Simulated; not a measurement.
# GaAs (4H polytype) (P6_3mc): the dielectric response by several routes

Aim: the electronic dielectric constant of GaAs (4H polytype) (P6_3mc) by perturbation theory, a sum over states and the RPA step of G0W0.

Method: linear response on PBEsol, plane waves, PAW.

## (1) Set-up

The structure is hexagonal, space group P6_3mc (No. 186). The conventional cell has a = 3.996 Å, b = 3.996 Å, c = 13.093 Å, α = 90.00°, β = 90.00°, γ = 120.00°. Nearest to Ga lie 4 As at 2.45 Å. Nearest to Ga lie 4 As at 2.45 to 2.46 Å. Nearest to As lie 4 Ga at 2.45 Å. Nearest to As lie 4 Ga at 2.45 to 2.46 Å. Farther neighbours are not listed.

The structure was relaxed with PBEsol. This is not the form that GaAs usually takes at ambient conditions. The runs that relaxed it are not among those shown.

## (2) Response to a homogeneous field

The response to a uniform field gives ε∞, a yardstick for the screening that GW builds on its mesh.

This step: dielectric response by perturbation theory, PBEsol, plane waves, PAW; PAW set soft_1.

Contents of input.yaml:

```yaml
crystal:
  lattice:
    - [3.9962242475, 0.0, 0.0]
    - [-1.9981121237, 3.4608317175, 0.0]
    - [0.0, 0.0, 13.0929562395]
  atoms:
    - { symbol: Ga, position: [0.0, 0.0, 0.0003025192] }
    - { symbol: Ga, position: [0.3333333333, 0.6666666667, 0.249807979] }
    - { symbol: Ga, position: [0.0, 0.0, 0.5003025192] }
    - { symbol: Ga, position: [0.6666666667, 0.3333333333, 0.749807979] }
    - { symbol: As, position: [0.0, 0.0, 0.1870754393] }
    - { symbol: As, position: [0.3333333333, 0.6666666667, 0.4378140625] }
    - { symbol: As, position: [0.0, 0.0, 0.6870754393] }
    - { symbol: As, position: [0.6666666667, 0.3333333333, 0.9378140625] }
kpoints:
  mp_grid: { grid: [6, 6, 2] }
hamiltonian:
  xc: pbesol
  pseudopotentials: { kind: paw, paw: { folder: soft_1 }, xc_functional: pbe }
scf:
  occupations: { method: fixed }
dielectric: {}
```

Run with:

```bash
$ dft run input.yaml --threads 8 --pin off --max-ram 17510MiB --backend cpu --events-out ev --progress --plain --runs-dir out
```

Numbers of over 12 decimals in the logs are rounded to 6 here.

The log of the run:

```text
Engine: dft, aarch64-unknown-linux-gnu
Pseudopotentials: kind: paw
Pseudopotential: Ga, paw, valence charge 13, recommended cutoff 420 eV (normal), soft_1/Ga.paw
Pseudopotential: As, paw, valence charge 15, recommended cutoff 420 eV (normal), soft_1/As.paw
Functional definition: PBEsol
  exchange = pbesol_x
  correlation = pbesol_c
Crystal: 8 atoms, lattice volume = 181.079 Å³
Basis set: ecut = 420 eV, 3547 PW (Γ), exchange–correlation on 54×54×180 points (8 copies of the dense FFT grid, shifted against one another)
Bands: 68, of which v1, the nominal top of the filled ones, is band 56 counted from 1 (55 counted from 0)
Symmetry: 12 space group operations
k-points: 26 of 72 (irreducible under 2 space group operations, time reversal used)
Non-local potential: Ga, projectors of the file, l = 0: 2, l = 1: 2, l = 2: 3, l = 3: 1
Non-local potential: As, projectors of the file, l = 0: 2, l = 1: 2, l = 2: 3, l = 3: 1
PAW form: soft (Blöchl's): semilocal exchange-correlation on the pseudo side does not see the compensation charge
PAW frozen core: Ga, regenerated for the run's functional, and the local potential with it (the file was generated under x = pbe(κ = 0.804, μ = 0.219515), c = pbe(β = 0.066725))
PAW frozen core: As, regenerated for the run's functional, and the local potential with it (the file was generated under x = pbe(κ = 0.804, μ = 0.219515), c = pbe(β = 0.066725))
PAW one-centre angular grid: Ga, 590 points (default); XC on 64 Gauss nodes
PAW one-centre angular grid: As, 590 points (default); XC on 64 Gauss nodes
Initial density: superposition of atomic densities (chi_scale 0.1, normalization cell, long waves kept (reshape's long-wave potential 0.00 eV rms))
Initial wavefunctions: pseudopotential atomic-orbital guess
Functional: x = pbesol(κ = 0.804, μ = 0.123457), c = pbesol(β = 0.046)
SCF iter   1: F=—  HF=-34227.847964 eV  |F-HF|=—  |Δ(HF+E_count)|=         —  Δρ=4.33e-2  dr2=1.89e0  ethr=3.10e-3  ⟨swp⟩=4.8  Hψ=5474  notcnv=0  defer=243
preconditioner: auto → Resta (q_TF=auto, 2.518 Å⁻¹)  ε∞=3.5  [insulator: Δε(μ)=0.494 eV  Ē_g=14.837 eV  n_scr=52 (ndim 8)  ℏωp=23.4 eV  f_vac=0.009  ε∞_Penn≈3.5]
SCF iter   2: F=—  HF=-34227.557861 eV  |F-HF|=—  |Δ(HF+E_count)|=   2.90e-1  Δρ=2.35e-2  dr2=6.59e-1  ethr=1.69e-3  ⟨swp⟩=2.0  Hψ=2113  notcnv=0  defer=253
SCF iter   3: F=—  HF=-34227.394333 eV  |F-HF|=—  |Δ(HF+E_count)|=   1.64e-1  Δρ=2.64e-3  dr2=1.77e-2  ethr=5.88e-4  ⟨swp⟩=3.0  Hψ=2605  notcnv=0  defer=251
SCF iter   4: F=—  HF=-34227.385641 eV  |F-HF|=—  |Δ(HF+E_count)|=   8.69e-3  Δρ=1.89e-3  dr2=5.65e-3  ethr=1.58e-5  ⟨swp⟩=2.5  Hψ=2619  notcnv=0  defer=259
SCF iter   5: F=—  HF=-34227.388247 eV  |F-HF|=—  |Δ(HF+E_count)|=   2.61e-3  Δρ=6.54e-4  dr2=8.20e-4  ethr=5.04e-6  ⟨swp⟩=2.0  Hψ=2597  notcnv=0  defer=259
SCF iter   6: F=—  HF=-34227.388596 eV  |F-HF|=—  |Δ(HF+E_count)|=   3.49e-4  Δρ=2.33e-4  dr2=7.73e-5  ethr=7.32e-7  ⟨swp⟩=2.0  Hψ=3117  notcnv=0  defer=259
SCF iter   7: F=—  HF=-34227.388636 eV  |F-HF|=—  |Δ(HF+E_count)|=   3.98e-5  Δρ=4.17e-5  dr2=3.31e-6  ethr=6.90e-8  ⟨swp⟩=2.0  Hψ=3063  notcnv=0  defer=160
SCF iter   8: F=—  HF=-34227.388655 eV  |F-HF|=—  |Δ(HF+E_count)|=   1.89e-5  Δρ=1.40e-5  dr2=3.52e-7  ethr=2.95e-9  ⟨swp⟩=2.0  Hψ=3197  notcnv=0  defer=160
SCF iter   9: F=—  HF=-34227.388656 eV  |F-HF|=—  |Δ(HF+E_count)|=   5.33e-7  Δρ=4.61e-6  dr2=3.95e-8  ethr=3.14e-10  ⟨swp⟩=2.0  Hψ=2552  notcnv=0  defer=160
SCF iter  10: F=—  HF=-34227.388656 eV  |F-HF|=—  |Δ(HF+E_count)|=   5.37e-9  Δρ=2.31e-6  dr2=1.03e-8  ethr=3.53e-11  ⟨swp⟩=2.0  Hψ=3064  notcnv=0  defer=160
SCF iter  11: F=—  HF=-34227.388656 eV  |F-HF|=—  |Δ(HF+E_count)|=   1.28e-9  Δρ=8.07e-7  dr2=1.77e-9  ethr=9.16e-12  ⟨swp⟩=2.0  Hψ=2544  notcnv=0  defer=160
SCF iter  12: F=—  HF=-34227.388656 eV  |F-HF|=—  |Δ(HF+E_count)|=   1.32e-9  Δρ=2.35e-7  dr2=1.37e-10  ethr=1.58e-12  ⟨swp⟩=2.0  Hψ=2538  notcnv=0  defer=160
SCF iter  13: F=-34227.388656 eV  HF=-34227.388656 eV  |F-HF|=4.37e-11  |Δ(HF+E_count)|=  1.75e-10  Δρ=9.06e-8  dr2=2.45e-11  ethr=1.00e-12  ⟨swp⟩=9.3  Hψ=7514  notcnv=0
SCF 1 converged in 13 iterations: F = -34227.388656 eV  dr2 = 2.45e-11
  greatest PAW one-centre occupation: 0.999 electrons in one spin orbital (limit 2), on the As atom at site 5 (counted from 0), in its partial waves of l = 2
DFPT response loops at Γ: preconditioner auto → Resta (q_TF=auto, 2.518 Å⁻¹)  ε∞=11.7 (no band partly filled); β = 1.00, the filter's whole step (`scf.mixing.beta` (0.50) is not read by the response loops at its default; to damp them type it under 1.00, their step now; it binds the ground state too); Broyden in place of MSR1
── the response to a field inside a basis, on 18×18×6 k-points: an SCF that follows is theirs, and a resumed run solves both again ──
Bands: 57, of which v1, the nominal top of the filled ones, is band 56 counted from 1 (55 counted from 0)
k-points: 270
Initial density: handed on by an earlier stage of this run
Initial wavefunctions: pseudopotential atomic-orbital guess (no wavefunctions were taken with the density)
Eigensolver: Dense (270 Hₖ)
SCF iter   1: F=—  HF=-34227.198488 eV  |F-HF|=—  |Δ(HF+E_count)|=         —  Δρ=6.22e-4  dr2=6.47e-4  ethr=1.00e-1
preconditioner: auto → Resta (q_TF=auto, 2.518 Å⁻¹)  ε∞=4.6  [insulator: Δε(μ)=0.478 eV  Ē_g=12.408 eV  n_scr=52 (ndim 8)  ℏωp=23.4 eV  f_vac=0.072  ε∞_Penn≈4.6]
SCF iter   2: F=—  HF=-34227.198397 eV  |F-HF|=—  |Δ(HF+E_count)|=   9.20e-5  Δρ=3.54e-4  dr2=2.02e-4  ethr=5.78e-7
SCF iter   3: F=—  HF=-34227.198405 eV  |F-HF|=—  |Δ(HF+E_count)|=   8.21e-6  Δρ=1.52e-4  dr2=4.23e-5  ethr=1.81e-7
SCF iter   4: F=—  HF=-34227.198405 eV  |F-HF|=—  |Δ(HF+E_count)|=   6.21e-7  Δρ=3.81e-5  dr2=4.05e-6  ethr=3.78e-8
SCF iter   5: F=—  HF=-34227.198408 eV  |F-HF|=—  |Δ(HF+E_count)|=   2.59e-6  Δρ=1.06e-5  dr2=3.45e-7  ethr=3.61e-9
SCF iter   6: F=-34227.198408 eV  HF=-34227.198408 eV  |F-HF|=3.84e-8  |Δ(HF+E_count)|=   4.04e-8  Δρ=4.59e-6  dr2=3.67e-8  ethr=3.08e-10
SCF 1 converged in 6 iterations: F = -34227.198408 eV  dr2 = 3.67e-8
  greatest PAW one-centre occupation: 0.999 electrons in one spin orbital (limit 2), on the As atom at site 7 (counted from 0), in its partial waves of l = 2
DFPT response loops at Γ: preconditioner auto → Resta (q_TF=auto, 2.518 Å⁻¹)  ε∞=11.2 (no band partly filled); β = 1.00, the filter's whole step (`scf.mixing.beta` (0.50) is not read by the response loops at its default; to damp them type it under 1.00, their step now; it binds the ground state too); Broyden in place of MSR1
WARN: field response: inside a basis, on 18×18×6 points, no mesh in reach settles it: take ε∞, Z* and everything formed from them with what they may err, as stated (eps_inf_uncertainty, zstar_uncertainty_e), and compare with field_mesh: kpoints on a denser kpoints.mp_grid
SCF converged after 13 iterations
Free energy (F): -34227.388656 eV
Harris-Foulkes:  -34227.388656 eV  (|F-HF|=4.37e-11)
Internal energy: -34227.388656 eV  (E = F + TS)
E sigma→0 (E₀):  -34227.388656 eV
Fermi energy:    7.812897 eV
--- Per-component energies (eV) ---
  E_band       = -1296.391880
  E_kinetic    = 839.546131
  E_local      = -14668.482216  (includes V_loc(G=0)·N_el)
  E_nonlocal   = -1936.060732
  E_hartree    = 8534.986361
  E_xc         = -531.536371
  E_vxc        = -519.554539  (∫ρ·V_xc dr)
  E_paw        = -15693.109401  (= ΣΔE_a)
  E_vpaw       = -2081.812178  (= ΣTr[D̂ρ^β])
  E_aug_tail   = -0.000988  (compensation charges beyond the density's cutoff)
  E_ewald      = -10780.049077
  E_core_change = 7.317637  (= ΣΔE_core)
  E_smearing   = -0.000000  (= −TS)
  E_closure    = 0.000000  (closes the sum)
  Σ components = -34227.388656   (vs F -34227.388656, Δ=0.00e0)
--- Band table (eV; the first three rows and the last of 26) ---
  k-point 0: bands = [... 52 lower, 7.1418, 7.7316, 7.8129, 7.8129, 8.2522, 8.5778, 9.0369, 9.3438, ... 8 higher]
  k-point 1: bands = [... 52 lower, 7.5751, 7.5751, 7.5751, 7.5751, 8.7318, 8.7318, 9.4448, 9.4448, ... 8 higher]
  k-point 2: bands = [... 52 lower, 6.6608, 6.6739, 7.3388, 7.4743, 9.6754, 9.8380, 10.0611, 10.5871, ... 8 higher]
  k-point 25: bands = [... 52 lower, 5.2175, 5.2175, 6.1818, 6.1818, 10.1187, 10.1187, 10.7145, 10.7145, ... 8 higher]
--- Dielectric response (ions clamped): 3 representative field directions + reference, inside a basis on a mesh of 1944 k-points (Σ response iterations 21) ---
  ε∞ (high-frequency dielectric tensor):
       13.700977    -0.000000    -0.000000
       -0.000000    13.700977     0.000000
       -0.000000     0.000000    13.599904
  Born effective charges Z* (e; rows j = field, columns β = displacement):
    site 0:
         2.02351   -0.00000    0.00000
        -0.00000    2.02351    0.00000
         0.00000    0.00000    2.10525
    site 1:
         2.05643   -0.00000    0.00000
        -0.00000    2.05643    0.00000
        -0.00000   -0.00000    2.16562
    site 2:
         2.02351   -0.00000   -0.00000
        -0.00000    2.02351   -0.00000
        -0.00000   -0.00000    2.10525
    site 3:
         2.05643   -0.00000   -0.00000
        -0.00000    2.05643   -0.00000
         0.00000    0.00000    2.16562
    site 4:
        -2.02792    0.00000   -0.00000
         0.00000   -2.02792   -0.00000
        -0.00000   -0.00000   -2.11563
    site 5:
        -2.05202    0.00000    0.00000
         0.00000   -2.05202    0.00000
         0.00000   -0.00000   -2.15524
    site 6:
        -2.02792    0.00000    0.00000
         0.00000   -2.02792    0.00000
         0.00000    0.00000   -2.11563
    site 7:
        -2.05202    0.00000   -0.00000
        -0.00000   -2.05202   -0.00000
        -0.00000   -0.00000   -2.15524
  Z* charge neutrality: 3.737e-2 e pre-enforcement
  solved inside a basis spanned on kpoints, on 18×18×6 k-points transformed towards the longest dipole, which do not settle them: ε∞ is read to err by 6.0e-1, Z* by 3.3e-1 e (field_mesh: kpoints solves on kpoints); Z* is corrected for what the basis lacks
```

Run time: 2.1 min. Hardware: 8 threads of Arm Neoverse V2, shared host; peak memory 5.4 GiB.

The column dr2 measures how far the density is from self-consistency, as an energy; F and HF (Harris–Foulkes) agree once it is small.

This step gave:

```
stated error of ε∞ : 0.6
```

One over ε∞ averages 0.07, well under the quarter of exact exchange in PBE0, which by this rule of thumb may open the gap too far.

High-frequency dielectric tensor:

```
13.70  0.00  0.00
 0.00 13.70  0.00
 0.00  0.00 13.60
```

Born effective charge (e), principal values of the symmetric part by kind of site:

| atom | atoms with these values | low | middle | high | mean |
| --- | --- | --- | --- | --- | --- |
| Ga1 | 2 | 2.02 | 2.02 | 2.11 | 2.05 |
| Ga2 | 2 | 2.06 | 2.06 | 2.17 | 2.09 |
| As5 | 2 | -2.12 | -2.03 | -2.03 | -2.06 |
| As6 | 2 | -2.16 | -2.05 | -2.05 | -2.09 |

In full for Ga1:

```
2.02 0.00 0.00
0.00 2.02 0.00
0.00 0.00 2.11
```

## (3) Independent-particle spectrum

The independent-particle spectrum shows where the oscillator strength lies, before excitons and local fields.

This step: independent-particle optics on PBEsol, plane waves, PAW; PAW set soft_1.

input.yaml: that of step 2 with these lines changed.

```diff
@@ -21,2 +21,4 @@
   occupations: { method: fixed }
-dielectric: {}
+  n_extra_bands: 124
+output:
+  optics: { e_range: [0, 25], de: 0.1, sigma: 0.2 }
```

The log of the run:

```text
[...]
Crystal: 8 atoms, lattice volume = 181.079 Å³
Basis set: ecut = 420 eV, 3547 PW (Γ)
Bands: 180, of which v1, the nominal top of the filled ones, is band 56 counted from 1 (55 counted from 0)
Symmetry: 12 space group operations
[...]
k-points: 14 of 72
[...]
SCF iter   1: F=—  HF=-34227.844828 eV  |F-HF|=—  |Δ(HF+E_count)|=         —  Δρ=4.31e-2  dr2=1.89e0  ethr=3.10e-3  ⟨swp⟩=4.6  Hψ=8673  notcnv=0  defer=1681
[...]
SCF iter  12: F=-34227.388642 eV  HF=-34227.388642 eV  |F-HF|=7.28e-12  |Δ(HF+E_count)|=  2.91e-11  Δρ=6.04e-8  dr2=7.28e-12  ethr=1.00e-12  ⟨swp⟩=13.5  Hψ=20591  notcnv=0
SCF 1 converged in 12 iterations: F = -34227.388642 eV  dr2 = 7.28e-12
[...]
Optics k sum: 0 of 14 k-points
Optics k sum: 1 of 14 k-points
[...]
Optics k sum: 14 of 14 k-points
SCF converged after 12 iterations
Free energy (F): -34227.388642 eV
[...]
Internal energy: -34227.388642 eV  (E = F + TS)
E sigma→0 (E₀):  -34227.388642 eV
Fermi energy:    7.812897 eV
[...]
--- Band table (eV; the first three rows and the last of 14) ---
  k-point 0: bands = [... 52 lower, 7.1418, 7.7316, 7.8129, 7.8129, 8.2522, 8.5778, 9.0369, 9.3438, ... 120 higher]
  k-point 1: bands = [... 52 lower, 7.5751, 7.5751, 7.5751, 7.5751, 8.7318, 8.7318, 9.4448, 9.4448, ... 120 higher]
  k-point 2: bands = [... 52 lower, 6.6608, 6.6739, 7.3388, 7.4743, 9.6754, 9.8380, 10.0611, 10.5871, ... 120 higher]
  k-point 13: bands = [... 52 lower, 5.3718, 5.3718, 5.6976, 5.6976, 9.9195, 9.9195, 11.1346, 11.1346, ... 120 higher]
```

Elapsed: 5.9 min, on 8 threads; peak memory 2.8 GiB; 44 min of CPU time.

This step gave:

| Property | Result |
| --- | --- |
| ε∞ without local fields (xx, yy, zz) | 14.44, 14.44, 14.25 |
| electrons in the f-sum (xx, yy, zz) | 44.70, 44.70, 44.70 |
| bands in the explicit sum (the static value is completed to all bands) | 180 |

The sum gives ε∞ = 14.44 and 14.25 without local fields.

(Part 1 of 2 ends here.)

[Paths, hosts, dates, memory and timing lines, banners, echoed tables and standing remarks are left out of the program output.]

[Logs are printed without paths, hosts, clocks, repeated set-up lines and the standing remarks that a program may print on its own settings, such as how far it seeks lower states.]

[Runs of the session that timed out or met a known fault of the program may be left out.]

[Cells called generated may have been cut or substituted from an entry of the Crystallography Open Database or the Materials Project.]

[Hosts, paths, dates, database ids (printed as entryN), source tags and the programs' standing remarks are cut or masked in the printed files.]
